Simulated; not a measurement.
Computed results, one entry a study.

```cif
data_taagpd
_symmetry_space_group_name_H-M 'P-6m2'
_symmetry_Int_Tables_number 187
_cell_length_a 4.5127
_cell_length_b 4.5127
_cell_length_c 2.7147
_cell_angle_alpha 90.000
_cell_angle_beta 90.000
_cell_angle_gamma 120.000
_cell_volume 47.88
loop_
_atom_site_label
_atom_site_type_symbol
_atom_site_symmetry_multiplicity
_atom_site_Wyckoff_symbol
_atom_site_fract_x
_atom_site_fract_y
_atom_site_fract_z
_atom_site_occupancy
Ta1 Ta 1 a 0.00000 0.00000 0.00000 1
Ag1 Ag 1 d 0.33333 0.66667 0.50000 1
Pd1 Pd 1 f 0.66667 0.33333 0.50000 1
_calc_subject 'TaAgPd in the AlB2 type: lattice stability ahead of a resistivity run'
_calc_method 'DFT PBEsol, scalar-relativistic, plane waves, PAW; PAW set soft_1'
_calc_program 'unnamed code'
_calc_settings_of_one_run 'cutoff 420 eV, 6×6×9 k-mesh, Methfessel-Paxton occupations, smearing width 0.2 eV, 3×3×3 q-mesh, PAW set soft 1'
_calc_cost '7 runs, 3.6 min in all on 4 threads of AMD EPYC 9B45 (Zen 5), shared host (the runs of this entry)'
_calc_notes 'The structure was built from a prototype and need not be the compound’s stable phase. The program’s warnings: phonon interpolation lacks quadrupole term and vibrations at or below zero. No spin–orbit coupling, which matters for Ta. The structure is a hand-built model. The structure was built by hand as an ordered model, and its stability against other phases was not tested.'
_calc_phonon_run_of_the_rows_without_a_label_of_their_own 'PBEsol, q 3×3×3, k 6×6×9'
_calc_softest_mode_on_the_q_mesh '-31 cm⁻¹ at q = (0, 0, 0)'
_calc_highest_frequency_solved_or_plainly_interpolated '247 cm⁻¹'
```

[Logs are printed without paths, hosts, clocks, repeated set-up lines and the standing remarks that a program may print on its own settings, such as how far it seeks lower states.]

[Hosts, paths, dates, database ids (printed as entryN), source tags and the programs' standing remarks are cut or masked in the printed files.]
